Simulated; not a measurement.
Entries from a set of simulations; values are calculated unless marked as measured.

```json
{"subject": "TiSi (model cell, started as layered BN type): from the cell to its phonons", "lattice_ang": [[4.3457, 0.0, 0.0], [-2.1728, 3.7635, 0.0], [0.0, 0.0, 4.9034]], "atoms": [["Ti", 0.3333, 0.6667, 0.25], ["Ti", 0.6667, 0.3333, 0.75], ["Si", 0.6667, 0.3333, 0.25], ["Si", 0.3333, 0.6667, 0.75]], "method": "DFT PBEsol, scalar-relativistic, plane waves, PAW", "program": "unnamed code", "settings_of_one_run": "cutoff 420 eV, 12×12×8 k-mesh, 3×3×2 q-mesh, Methfessel-Paxton occupations, smearing width 0.2 eV", "cost": "4 runs, 5.5 min in all on 4 threads of Arm Neoverse V2, shared host (the runs of this entry)", "notes": "The structure was built from a prototype and need not be the compound’s stable phase. The program’s warnings: eigensolver not converged, phonon interpolation lacks quadrupole term and vibrations at or below zero. With no gap, or one that is small against the smearing, the frequencies hang on the k mesh and the smearing, most of all near Kohn anomalies. A phonon run warned that its eigensolver left some bands unconverged in a pass. The starting cell was built on a prototype and not taken from a measurement, so the phase need not exist. These are harmonic frequencies at zero temperature: anharmonic shifts, linewidths and thermal expansion are left out.", "results": {"space_group_after_relaxation_within_0p01_a": "P6_3/mmc", "volume_per_atom": "20.0 Å³", "electronic_character": "no gap on this mesh", "highest_optical_mode_at_the_zone_centre_no_lo_to_term": "443 cm⁻¹", "lowest_optical_zone_centre_mode": "115 cm⁻¹", "lowest_mode_on_the_q_mesh_acoustic_modes_at_gamma_apart": "-21.5 cm⁻¹", "highest_frequency_on_the_path_or_at_a_solved_wavevector": "448 cm⁻¹", "imaginary_modes_on_the_3x3x2_q_mesh": "yes"}}
```

[Logs are printed without paths, hosts, clocks, repeated set-up lines and the standing remarks that a program may print on its own settings, such as how far it seeks lower states.]

[Hosts, paths, dates, database ids (printed as entryN), source tags and the programs' standing remarks are cut or masked in the printed files.]
